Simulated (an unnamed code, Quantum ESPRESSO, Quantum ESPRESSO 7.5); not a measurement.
# puckered SnS, 1 layer: response to a perpendicular field

Wanted: polarisability and gap of puckered SnS, 1 layer against a perpendicular field.

Calculated with Quantum ESPRESSO 7.5; plane-wave DFT, PBE, GBRV ultrasoft pseudopotentials (geometry and cross-check by the unnamed code with PAW datasets; geometry under PBE).

### 1. Starting point

The cell holds 4 atoms: 2 Sn and 2 S. Cell: a = 4.300 Å, b = 4.080 Å, c = 19.638 Å, α = 90.0°, β = 90.0°, γ = 90.0°. It derives from SnS. Vacuum lies along c.

### 2. Geometry from the unnamed code

The geometry comes first, from a plane-wave PAW code, so that the later runs on this slab share one structure.

input.yaml

```yaml
crystal:
  lattice:
    - [4.3, 0.0, 0.0]
    - [0.0, 4.08, 0.0]
    - [0.0, 0.0, 19.6376]
  atoms:
    - { symbol: Sn, position: [0.06, 0.0, 0.4328431173] }
    - { symbol: S, position: [0.44, 0.5, 0.4379353893] }
    - { symbol: S, position: [0.94, 0.0, 0.5620646107] }
    - { symbol: Sn, position: [0.56, 0.5, 0.5671568827] }
kpoints:
  mp_grid: { grid: [8, 8, 1] }
hamiltonian:
  xc: pbe
scf:
  occupations: { method: fermi_dirac, width: 0.05 }
  convergence: { dr2_threshold: 1.0e-08 }
efield:
  axis: 3
  dipole_correction: true
  ramp_position: 0.97
  ramp_width: 0.04
relax:
  f_tol: 0.01
  cell: { fix: [c, alpha, beta] }
output:
  write_potential: true
  write_density: true
  volumetric_format: npy
```

Command:

```sh
$ dft run input.yaml --threads 4 --pin off --max-ram 8192MiB --backend cpu --events-out ev --progress --plain --runs-dir out
```

Numbers of over 12 decimals in the logs are rounded to 6 here.

The log of the run:

```text
Warning: relax.cell: scf.convergence.dr2_threshold = 1e-8 eV is looser than the 4e-10 eV advised for a relaxation that steers and ends on the stress (1e-10 eV for each atom of the cell: 4). What an SCF threshold leaves in a stress goes as its square root, and in the free energy as the threshold itself, and one threshold admits the most on a small cell: [figures from the program's tests cut] Set scf.convergence.dr2_threshold to 4e-10 eV or tighter. The threshold is an SCF's pass mark: one that does not reach it within its budget of iterations ends unconverged, or closes short of it on a stop that the run arms, and scf.convergence.dr2_threshold's page says what that costs each kind of run
Engine: dft, aarch64-unknown-linux-gnu
Pseudopotentials: kind: paw
Pseudopotential: Sn, paw, valence charge 14, recommended cutoff 420 eV (normal), Sn.paw
Pseudopotential: S, paw, valence charge 6, recommended cutoff 420 eV (normal), S.paw
Functional definition: PBE
  parameter kappa = 0.804
  parameter beta = 0.066725
  exchange = pbe_x(kappa = kappa, mu = beta*pi^2/3)
  correlation = pbe_c(beta = beta)
Crystal: 4 atoms, lattice volume = 344.522 Å³
Basis set: ecut = 420 eV, 6735 PW (Γ), exchange–correlation on 60×60×270 points (8 copies of the dense FFT grid, shifted against one another)
Bands: 24, of which v1, the nominal top of the filled ones, is band 20 counted from 1 (19 counted from 0)
Symmetry: 2 space group operations
k-points: 25 of 64 (time reversal used)
Non-local potential: Sn, projectors of the file, l = 0: 2, l = 1: 2, l = 2: 2, l = 3: 2
Non-local potential: S, projectors of the file, l = 0: 2, l = 1: 2, l = 2: 2
PAW form: soft (Blöchl's): semilocal exchange-correlation on the pseudo side does not see the compensation charge
PAW one-centre angular grid: Sn, 590 points (default); XC on 64 Gauss nodes
PAW one-centre angular grid: S, 110 points (default); XC on 64 Gauss nodes
Initial density: superposition of atomic densities (neutral atoms: chi_scale 0, normalization atom), corrected by the library's trained network
Initial wavefunctions: pseudopotential atomic-orbital guess
Functional: x = pbe(κ = 0.804, μ = 0.219515), c = pbe(β = 0.066725)
SCF iter   1: F=—  HF=-13854.040664 eV  |F-HF|=—  |Δ(HF+E_count)|=         —  Δρ=1.22e-3  dr2=9.19e-3  ethr=1.77e-3  p=-0.000 e·Å  D=-3.00e-5 V/Å  ΔV_dip=0.00 eV  dr2_dipole=4.72e-10  V_vac-E_F(+/−)=4.05/4.05 eV  ⟨swp⟩=7.6  Hψ=3172  notcnv=0
efield: sawtooth ramp at fractional position 0.9700 (set: `efield.ramp_position`, or a place that a band, a saddle search or an elastic batch's reference lends), width 0.0400; the density the first Hamiltonian is built on has a dipole p = -0.000 e·Å; the dipole correction subtracts the counter field D = -3.00e-5 V/Å, which shifts the + side's vacuum level by +0.00 eV against the − side's; the planar-averaged density in the ramp window peaks in size at 4.1e-6 e/Å³
preconditioner: auto → Resta (q_TF=auto, 1.906 Å⁻¹)  ε∞=1.6  [insulator: Δε(μ)=1.508 eV  Ē_g=16.168 eV  σ=0.050 eV  W_gap=1.00  n_scr=38 (ndim 8)  ℏωp=12.7 eV  f_vac=0.657  D(μ)=0.00/eV (n_scr^D=0)  ε∞_Penn≈1.6  vacuum switching on, ρ_ref=1.9e-2 e/Å³]
SCF iter   2: F=—  HF=-13854.039494 eV  |F-HF|=—  |Δ(HF+E_count)|=   1.17e-3  Δρ=5.72e-4  dr2=1.65e-3  ethr=2.30e-5  p=-0.000 e·Å  D=-1.76e-5 V/Å  ΔV_dip=0.00 eV  dr2_dipole=3.40e-9  V_vac-E_F(+/−)=4.03/4.03 eV  ⟨swp⟩=2.0  Hψ=1394  notcnv=0
SCF iter   3: F=—  HF=-13854.039440 eV  |F-HF|=—  |Δ(HF+E_count)|=   5.35e-5  Δρ=2.53e-4  dr2=2.60e-4  ethr=4.13e-6  p=0.000 e·Å  D=4.03e-6 V/Å  ΔV_dip=-0.00 eV  dr2_dipole=5.32e-9  V_vac-E_F(+/−)=3.99/3.99 eV  ⟨swp⟩=3.0  Hψ=1108  notcnv=0
SCF iter   4: F=—  HF=-13854.039595 eV  |F-HF|=—  |Δ(HF+E_count)|=   1.55e-4  Δρ=6.81e-5  dr2=2.24e-5  ethr=6.49e-7  p=-0.000 e·Å  D=-2.69e-5 V/Å  ΔV_dip=0.00 eV  dr2_dipole=4.68e-8  V_vac-E_F(+/−)=3.98/3.98 eV  ⟨swp⟩=3.0  Hψ=1108  notcnv=0
SCF iter   5: F=—  HF=-13854.039753 eV  |F-HF|=—  |Δ(HF+E_count)|=   1.58e-4  Δρ=2.68e-5  dr2=3.17e-6  ethr=5.61e-8  p=0.000 e·Å  D=4.88e-5 V/Å  ΔV_dip=-0.00 eV  dr2_dipole=1.60e-7  V_vac-E_F(+/−)=3.98/3.98 eV  ⟨swp⟩=3.0  Hψ=1155  notcnv=0
SCF iter   6: F=—  HF=-13854.039789 eV  |F-HF|=—  |Δ(HF+E_count)|=   3.53e-5  Δρ=1.50e-5  dr2=5.88e-6  ethr=7.92e-9  p=-0.000 e·Å  D=-1.63e-4 V/Å  ΔV_dip=0.00 eV  dr2_dipole=1.75e-6  V_vac-E_F(+/−)=3.98/3.98 eV  ⟨swp⟩=2.4  Hψ=1089  notcnv=0
SCF iter   7: F=—  HF=-13854.039788 eV  |F-HF|=—  |Δ(HF+E_count)|=   7.55e-7  Δρ=5.37e-6  dr2=3.07e-7  ethr=7.92e-9  p=0.000 e·Å  D=3.38e-5 V/Å  ΔV_dip=-0.00 eV  dr2_dipole=7.38e-8  V_vac-E_F(+/−)=3.98/3.98 eV  ⟨swp⟩=2.0  Hψ=735  notcnv=0
SCF iter   8: F=—  HF=-13854.039788 eV  |F-HF|=—  |Δ(HF+E_count)|=   3.53e-8  Δρ=1.96e-6  dr2=1.37e-8  ethr=7.68e-10  p=0.000 e·Å  D=2.70e-6 V/Å  ΔV_dip=-0.00 eV  dr2_dipole=4.24e-10  V_vac-E_F(+/−)=3.98/3.98 eV  ⟨swp⟩=2.0  Hψ=704  notcnv=0
SCF iter   9: F=-13854.039788 eV  HF=-13854.039788 eV  |F-HF|=1.38e-9  |Δ(HF+E_count)|=   2.64e-8  Δρ=3.99e-7  dr2=4.70e-10  ethr=2.50e-11  p=0.000 e·Å  D=2.23e-7 V/Å  ΔV_dip=-0.00 eV  dr2_dipole=1.06e-11  V_vac-E_F(+/−)=3.98/3.98 eV  ⟨swp⟩=9.0  Hψ=4048  notcnv=0
SCF 1 converged in 9 iterations: F = -13854.039788 eV  dr2 = 4.70e-10
  greatest PAW one-centre occupation: 0.992 electrons in one spin orbital (limit 2), on the Sn atom at site 3 (counted from 0), in its partial waves of l = 2
relax step   1: F+E_penalty+E_count = -13854.03978791 eV  Δ(F+E_penalty+E_count) = +0.000e0 eV  max|allowed force component| = 6.445e-1 eV/Å  Δτ_max = 0.0000 Å  P = +0.993 GPa  Ω = 344.522 Å³  fix = [c, alpha, beta]  reactions: c +0.587 GPa; beta +0.000 GPa/rad  (9 SCF iters, accepted)
Crystal: 4 atoms, lattice volume = 349.098 Å³
Basis set: ecut = 420 eV, 6783 PW (Γ), exchange–correlation on 60×60×270 points (8 copies of the dense FFT grid, shifted against one another)
Initial density: handed on by an earlier stage of this run
Initial wavefunctions: those handed on with the density
iter 1 solved again at ethr=4.31e-4 eV; its pass at ethr=3.10e-3 eV (dr2=1.72e-1 eV) is discarded
SCF iter   1: F=—  HF=-13854.204082 eV  |F-HF|=—  |Δ(HF+E_count)|=         —  Δρ=5.42e-3  dr2=1.74e-1  ethr=4.31e-4  p=0.000 e·Å  D=2.01e-7 V/Å  ΔV_dip=-0.00 eV  dr2_dipole=2.41e-11  V_vac-E_F(+/−)=4.02/4.02 eV  ⟨swp⟩=1.0  Hψ=4284  notcnv=0
[...]
SCF iter   7: F=—  HF=-13854.195444 eV  |F-HF|=—  |Δ(HF+E_count)|=   6.21e-7  Δρ=5.40e-6  dr2=1.78e-7  ethr=3.19e-9  p=-0.000 e·Å  D=-2.42e-5 V/Å  ΔV_dip=0.00 eV  dr2_dipole=3.91e-8  V_vac-E_F(+/−)=3.87/3.87 eV  ⟨swp⟩=2.0  Hψ=739  notcnv=0
SCF iter   8: F=-13854.195444 eV  HF=-13854.195444 eV  |F-HF|=2.08e-9  |Δ(HF+E_count)|=   4.19e-8  Δρ=1.24e-6  dr2=6.44e-9  ethr=2.50e-11  p=-0.000 e·Å  D=-2.78e-6 V/Å  ΔV_dip=0.00 eV  dr2_dipole=7.19e-10  V_vac-E_F(+/−)=3.87/3.87 eV  ⟨swp⟩=8.0  Hψ=4286  notcnv=0
SCF 3 converged in 8 iterations: F = -13854.195444 eV  dr2 = 6.44e-9
relax step   3: F+E_penalty+E_count = -13854.19544434 eV  Δ(F+E_penalty+E_count) = -2.958e-2 eV  max|allowed force component| = 7.487e-2 eV/Å  Δτ_max = 0.0638 Å  P = -0.059 GPa  Ω = 346.517 Å³  energy of the carried Pulay correction = -1.131e-4 eV  fix = [c, alpha, beta]  reactions: c -0.165 GPa; beta -0.000 GPa/rad  (8 SCF iters, accepted)
[...]
relax step   4: F+E_penalty+E_count = -13854.19657442 eV  Δ(F+E_penalty+E_count) = -1.130e-3 eV  max|allowed force component| = 1.949e-2 eV/Å  Δτ_max = 0.0078 Å  P = +0.003 GPa  Ω = 346.221 Å³  energy of the carried Pulay correction = -9.633e-5 eV  fix = [c, alpha, beta]  reactions: c -0.029 GPa; beta -0.000 GPa/rad  (8 SCF iters, accepted)
[...]
relax step   5: F+E_penalty+E_count = -13854.19675670 eV  Δ(F+E_penalty+E_count) = -1.823e-4 eV  max|allowed force component| = 1.973e-3 eV/Å  Δτ_max = 0.0051 Å  P = -0.003 GPa  Ω = 346.181 Å³  energy of the carried Pulay correction = -9.406e-5 eV  fix = [c, alpha, beta]  reactions: c +0.001 GPa; beta -0.000 GPa/rad  (7 SCF iters, accepted)
Initial wavefunctions: pseudopotential atomic-orbital guess (no wavefunctions were taken with the density)
iter 1 solved again at ethr=6.47e-7 eV; its pass at ethr=3.10e-3 eV (dr2=2.59e-4 eV) is discarded
SCF iter   1: F=—  HF=-13854.196772 eV  |F-HF|=—  |Δ(HF+E_count)|=         —  Δρ=3.64e-6  dr2=1.23e-8  ethr=6.47e-7  p=-0.000 e·Å  D=-3.32e-6 V/Å  ΔV_dip=0.00 eV  dr2_dipole=6.47e-10  V_vac-E_F(+/−)=3.89/3.89 eV  ⟨swp⟩=3.8  Hψ=5067  notcnv=0
efield: sawtooth ramp at fractional position 0.9700 (set: `efield.ramp_position`, or a place that a band, a saddle search or an elastic batch's reference lends), width 0.0400; the density the first Hamiltonian is built on has a dipole p = -0.000 e·Å; the dipole correction subtracts the counter field D = -3.32e-6 V/Å, which shifts the + side's vacuum level by +0.00 eV against the − side's; the planar-averaged density in the ramp window peaks in size at 2.4e-8 e/Å³
eigensolver tolerance schedule: the retry pair's looser diagonalisation over-reported the residual by 21102.56 of it (diagonalisation noise at an unbounded share of the residual, at the tolerance the schedule requests for it); recorded, not acted on — ethr = c·dr2/N_el stays at c = 1.0e-1
preconditioner: auto → Resta (q_TF=auto, 1.904 Å⁻¹)  ε∞=1.6  [insulator: Δε(μ)=1.567 eV  Ē_g=15.991 eV  σ=0.050 eV  W_gap=1.00  n_scr=38 (ndim 8)  ℏωp=12.6 eV  f_vac=0.654  D(μ)=0.00/eV (n_scr^D=0)  ε∞_Penn≈1.6  vacuum switching on, ρ_ref=1.9e-2 e/Å³]
SCF iter   2: F=—  HF=-13854.196833 eV  |F-HF|=—  |Δ(HF+E_count)|=   6.07e-5  Δρ=1.78e-6  dr2=8.20e-9  ethr=2.50e-11  p=0.000 e·Å  D=5.02e-6 V/Å  ΔV_dip=-0.00 eV  dr2_dipole=1.73e-9  V_vac-E_F(+/−)=3.89/3.89 eV  ⟨swp⟩=9.4  Hψ=5450  notcnv=0
SCF iter   3: F=-13854.196833 eV  HF=-13854.196833 eV  |F-HF|=4.00e-7  |Δ(HF+E_count)|=   3.14e-7  Δρ=1.18e-6  dr2=5.01e-9  ethr=2.05e-11  p=-0.000 e·Å  D=-4.64e-6 V/Å  ΔV_dip=0.00 eV  dr2_dipole=1.32e-9  V_vac-E_F(+/−)=3.89/3.89 eV  ⟨swp⟩=7.1  Hψ=3766  notcnv=0
SCF 6 converged in 3 iterations: F = -13854.196833 eV  dr2 = 5.01e-9
relax step   6: F+E_penalty+E_count = -13854.19683342 eV  Δ(F+E_penalty+E_count) = -7.672e-5 eV  max|allowed force component| = 1.971e-3 eV/Å  Δτ_max = 0.0000 Å  P = -0.004 GPa  Ω = 346.181 Å³  fix = [c, alpha, beta]  reactions: c +0.000 GPa; beta -0.000 GPa/rad  stress off target by 8.01e-3 GPa on what of the cell is left free  SCF on the basis re-selected at this cell (its energy is not comparable with the rows above)  (3 SCF iters)
basis re-selected at this cell: Δ(F+E_penalty+E_count) = -7.672e-5 eV, ΔP = -0.001 GPa vs the last step (what re-selecting the basis moved, of the pressure what is left beyond the Pulay correction that the steps carried, after the strain that the cell walked since its last selection, with what the two solves' SCF thresholds leave and, on support functions, any second-order correction that the steps lacked; it is no m [...]
WARN: The input density's exchange-correlation potential varies sharply where the density is thin. Do not read a vacuum level from v_tot or v_xc, or from such a field of the output density. On a cell that repeats whose density bears no net charge and no dipole along the vacuum's axis use v_es (v_loc + v_h of the components); under efield.dipole_correction with no amplitude use v_es + v_field, which holds any external [...]
SCF converged after 3 iterations
Free energy (F): -13854.196833 eV
Harris-Foulkes:  -13854.196833 eV  (|F-HF|=4.00e-7)
Internal energy: -13854.196833 eV  (E = F + TS)
E sigma→0 (E₀):  -13854.196833 eV
Entropy (-TS):   -0.000000 eV (-0.000 meV/atom)
Fermi energy:    -0.363254 eV
Dipole field:    D = 0.000032 V/Å  (p = 0.000062 e·Å, saw-weighted, corrected)
Work function:   Φ+ = 3.8880 eV   Φ− = 3.8886 eV
Levels:          The Fermi level and band energies are counted from a zero that moves with the ramp; work functions are not
--- Per-component energies (eV) ---
  E_band       = -562.477973
  E_kinetic    = 582.031405
  E_local      = -17257.751934  (includes V_loc(G=0)·N_el)
  E_nonlocal   = -8.477230
  E_hartree    = 8599.183525
  E_xc         = -959.455098
  E_vxc        = -366.129323  (∫ρ·V_xc dr)
  E_paw        = -9467.153015  (= ΣΔE_a)
  E_vpaw       = -710.516966  (= ΣTr[D̂ρ^β])
  E_aug_tail   = 0.000003  (compensation charges beyond the density's cutoff)
  E_efield     = 0.000000  (sawtooth field / dipole correction)
  E_vefield    = -0.000255  (∫n·V_field dr)
  E_ewald      = 4657.425510
  E_smearing   = -0.000000  (= −TS)
  E_closure    = -0.000000  (closes the sum)
  Σ components = -13854.196833   (vs F -13854.196833, Δ=0.00e0)
--- Forces (eV/Å), atoms counted from 1 ---
  atom   1  Sn    -0.00195818     0.00000000     0.00008338
  atom   2  S      0.00195934     0.00000000    -0.00055203
  atom   3  S      0.00197293     0.00000000     0.00045891
  atom   4  Sn    -0.00196480     0.00000000    -0.00000320
  max |Σ_I F_I| component: 1.29e-5 eV/Å
--- Stress (GPa, compression-positive) ---
       -0.008014       0.000000       0.000004
        0.000000      -0.003048       0.000000
        0.000004       0.000000       0.000383
  P = ⅓ Tr σ = -0.0036 GPa (-0.036 kbar)
--- Band table (eV; the first three rows and the last of 25) ---
  k-point 0: bands = [... 16 lower, -4.0751, -2.8174, -2.7849, -1.2782, 0.6024, 2.2521, 2.6602, 2.9418]
  k-point 1: bands = [... 16 lower, -3.9373, -2.8195, -2.4677, -1.3610, 0.7269, 2.3799, 2.5317, 2.6761]
  k-point 2: bands = [... 16 lower, -3.6032, -2.7423, -1.9141, -1.6066, 1.0961, 1.2353, 2.1720, 2.4974]
  k-point 24: bands = [... 16 lower, -4.3062, -4.3061, -2.5612, -2.5612, 2.4931, 2.4931, 3.3581, 3.3581]
--- Relaxed structure (5 steps of the walk, 5 accepted, 1 SCFs on fresh bases) ---
  F+E_penalty+E_count = -13854.19683342 eV   max|allowed force component| = 1.971e-3 eV/Å   (the final SCF, on the basis selected at the relaxed cell)
  cell:  # Å, volume = 346.1813 Å³
    - [4.330659, 0, 0]
    - [0, 4.070626, 0]
    - [0, 0, 19.6376]
  atoms:
    - { symbol: Sn, position: [0.042020, 3.005523408925505e-18, 0.427219] }
    - { symbol: S, position: [0.457979, 0.5, 0.442067] }
    - { symbol: S, position: [0.957980, 2.207840191296895e-18, 0.557933] }
    - { symbol: Sn, position: [0.542021, 0.5, 0.572781] }
```

The job ended after 33 s (4 threads of Arm Neoverse V1, shared host; peak memory 0.67 GiB; 2.1 min of CPU time).

Relaxation path:

| step | energy less that of the first step (eV) | largest force component (eV/Å) | pressure (GPa) | volume (Å³) |
| --- | --- | --- | --- | --- |
| 1 | 0.0000 | 0.6445 | 0.99 | 344.52 |
| 2 | -0.1261 | 0.4071 | -0.54 | 349.10 |
| 3 | -0.1557 | 0.0749 | -0.06 | 346.52 |
| 4 | -0.1568 | 0.0195 | 0.00 | 346.22 |
| 5 | -0.1570 | 0.0020 | 0.00 | 346.18 |
| 6* | -0.1570 | 0.0020 | 0.00 | 346.18 |

Relaxation steps marked * repeat the geometry before them on a plane-wave basis chosen anew for their cell, so energy and pressure can jump there.

Forces are held to the 2 operations that the run works with; a distortion that breaks them can't arise in this run.

| cell as run | before | after | change |
| --- | --- | --- | --- |
| a (Å) | 4.300 | 4.331 | +0.7 % |
| b (Å) | 4.080 | 4.071 | -0.2 % |

The atoms that moved most (Å, along periodic axes as changes of fractional coordinates times the final cell, across vacuum about the mean position):

| atom | dx | dy | dz | length |
| --- | --- | --- | --- | --- |
| Sn1 | -0.078 | 0.000 | -0.110 | 0.135 |
| Sn4 | -0.078 | 0.000 | 0.110 | 0.135 |
| S3 | 0.078 | 0.000 | -0.081 | 0.112 |
| S2 | 0.078 | 0.000 | 0.081 | 0.112 |

The relaxed structure:

```xyz
4
Lattice="4.3307 0.0000 0.0000 0.0000 4.0706 0.0000 0.0000 0.0000 19.6376" Properties=species:S:1:pos:R:3
Sn    0.1820    0.0000    8.3895
S     1.9834    2.0353    8.6811
S     4.1487    0.0000   10.9565
Sn    2.3473    2.0353   11.2481
```

Read from the output:

| Quantity | Value |
| --- | --- |
| free energy | -13854.1968 eV |
| Fermi energy | -0.3633 eV |
| gap by band count | 1.567 eV |
| symmetry operations | 2 |
| dipole along the normal | 6.21e-5 e·Å |
| vacuum level at the upper face over a Fermi level inside the gap | 3.888 eV |
| vacuum level at the lower face over a Fermi level inside the gap | 3.889 eV |

[end of part 1 of 6]

[Logs are printed without paths, hosts, clocks, repeated set-up lines and the standing remarks that a program may print on its own settings, such as how far it seeks lower states.]

[Hosts, paths, dates, database ids (printed as entryN), source tags and the programs' standing remarks are cut or masked in the printed files.]

[Maps of the electrostatic potential energy from the unnamed code leave out the sawtooth potential of an applied field or a dipole correction, so their vacuum need not be flat; planar profiles and work functions include it.]
